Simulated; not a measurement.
Entries from a set of simulations; values are calculated unless marked as measured.

```cif
data_tib2
_symmetry_space_group_name_H-M 'P6/mmm'
_symmetry_Int_Tables_number 191
_cell_length_a 3.0167
_cell_length_b 3.0167
_cell_length_c 3.1864
_cell_angle_alpha 90.000
_cell_angle_beta 90.000
_cell_angle_gamma 120.000
_cell_volume 25.11
loop_
_atom_site_label
_atom_site_type_symbol
_atom_site_symmetry_multiplicity
_atom_site_Wyckoff_symbol
_atom_site_fract_x
_atom_site_fract_y
_atom_site_fract_z
_atom_site_occupancy
Ti1 Ti 1 a 0.00000 0.00000 0.00000 1
B1 B 2 d 0.33333 0.66667 0.50000 1
_calc_subject 'TiB2 in the AlB2 type: phonon-mediated transition temperature'
_calc_method 'DFT PBEsol, scalar-relativistic, plane waves, PAW; PAW set soft_1'
_calc_program 'unnamed code'
_calc_settings_of_one_run 'cutoff 420 eV, 12×12×9 k-mesh, Methfessel-Paxton occupations, smearing width 0.2 eV, 18×18×12 scattering mesh, 3×3×3 q-mesh, PAW set soft 1'
_calc_cost '9 runs, 8.1 min in all on 4 threads of Intel Xeon at 2.60GHz (Ice Lake), shared host (the runs of this entry)'
_calc_notes 'The program’s warnings: phonon interpolation lacks quadrupole term. The resistivity is not converged: the component that moves most changes by 24 % between the two finest meshes at 300 K. The structure is a hand-built model. By the run’s own test λ is not converged in the fine mesh: it moves by 2 % between the two finest, and by up to 7 % in the other runs. The run’s transport test calls it not converged in the mesh; ρ(300 K) moves by 24 % in the component that moves most. The compound is a prototype filled by a generator; whether it can be made, and whether it orders so, was not tested. μ* is a typed number, phonons are harmonic, and spin fluctuations are left out; with λ this near or under μ*(1 + 0.62 λ), the formulas give Tc only to its order of magnitude, or none.'
_calc_meshes 'q 3×3×3, k 12×12×9, scattering 18×18×12'
_calc_coupling_constant_lambda '0.0884'
_calc_log_mean_phonon_energy_omega_log '52.2 meV'
```

[Logs are printed without paths, hosts, clocks, repeated set-up lines and the standing remarks that a program may print on its own settings, such as how far it seeks lower states.]

[Hosts, paths, dates, database ids (printed as entryN), source tags and the programs' standing remarks are cut or masked in the printed files.]
